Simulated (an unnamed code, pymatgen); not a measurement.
## An unknown phase: cell and symmetry from its lines

A single-phase powder gives the lines below with Cu Kα1 X-rays, λ = 1.54056 Å. It contains Cd and Cu.

Simulated with pymatgen: kinematic powder X-ray diffraction, neutral independent atoms without anomalous dispersion, Lorentz-polarisation factor of an unpolarised beam without monochromator; no thermal factor. Listed are lines of intensity 1 or more between 0° and 80°.

2θ in degrees (relative intensity): 21.115 (1.2), 23.330 (3.9), 29.536 (1.1), 36.592 (100), 38.375 (1.1), 42.261 (33), 42.992 (16), 48.828 (1.1), 61.304 (10), 61.866 (20), 73.556 (24), 74.586 (11), 77.783 (10)

**Task.** Index the lines, give the cell and say what the absences tell of the space group.

A cell with tetragonal axes accounts for every line: 1/d² = (h² + k²)/a² + l²/c². Least squares over the listed lines gives 1/a² = 0.054757 and 1/c² = 0.014144 Å⁻².

| 2θ (°) | 1/d² obs | hkl | 1/d² calc |
| --- | --- | --- | --- |
| 21.115 | 0.05658 | 002 | 0.05658 |
| 23.330 | 0.06890 | 101 | 0.06890 |
| 29.536 | 0.10951 | 110 | 0.10951 |
| 36.592 | 0.16610 | 112 | 0.16609 |
| 38.375 | 0.18205 | 103 | 0.18206 |
| 42.261 | 0.21903 | 200 | 0.21903 |
| 42.992 | 0.22631 | 004 | 0.22631 |
| 48.828 | 0.28793 | 211 | 0.28793 |
| 61.304 | 0.43807 | 220 | 0.43806 |
| 61.866 | 0.44534 | 204 | 0.44534 |
| 73.556 | 0.60415 | 312 | 0.60415 |
| 74.586 | 0.61872 | 116 | 0.61871 |
| 77.783 | 0.66437 | 224 | 0.66437 |

Cell: a = 4.2734 Å, c = 8.4083 Å; volume 153.6 Å³.

All indices obey h+k+l=2n, so the lattice is body-centred (I). The space group sets no further condition on zones or rows. Absences alone leave I4, I-4, I4/m, I422, I4mm, I-4m2, I-42m and I4/mmm; intensities must choose among them.

The lines alone don't give the cell's content. In the model, 2 formula units of Cd3Cu fill the cell, 19.2 Å³ a site, density 8.67 g/cm³.

The structure behind the pattern is Cd₃Cu in I4/mmm (no. 139):

```csv
site,atom,x,y,z
2b,Cd,1/2,1/2,0
4d,Cd,1/2,0,1/4
2a,Cu,0,0,0
```

A made-up structure: cell and coordinates come from a PBE relaxation of a made-up starting structure.

Measured cost of the runs behind these results (Cd3Cu), all on 4 threads of Intel Xeon Platinum 8259CL at 2.50GHz (Skylake/Cascade Lake), shared host:

| program | run | level | atoms | k-mesh | cutoff | wall time |
| --- | --- | --- | --- | --- | --- | --- |
| pymatgen | X-ray powder pattern | – | – | – | – | 1.5 s |
| unnamed code | cell relaxation | PBE, spin-polarised | 4 | 9×9×9 | 420 eV | 64 s |

[Logs are printed without paths, hosts, clocks, repeated set-up lines and the standing remarks that a program may print on its own settings, such as how far it seeks lower states.]

[A formula made up here can match a known compound.]
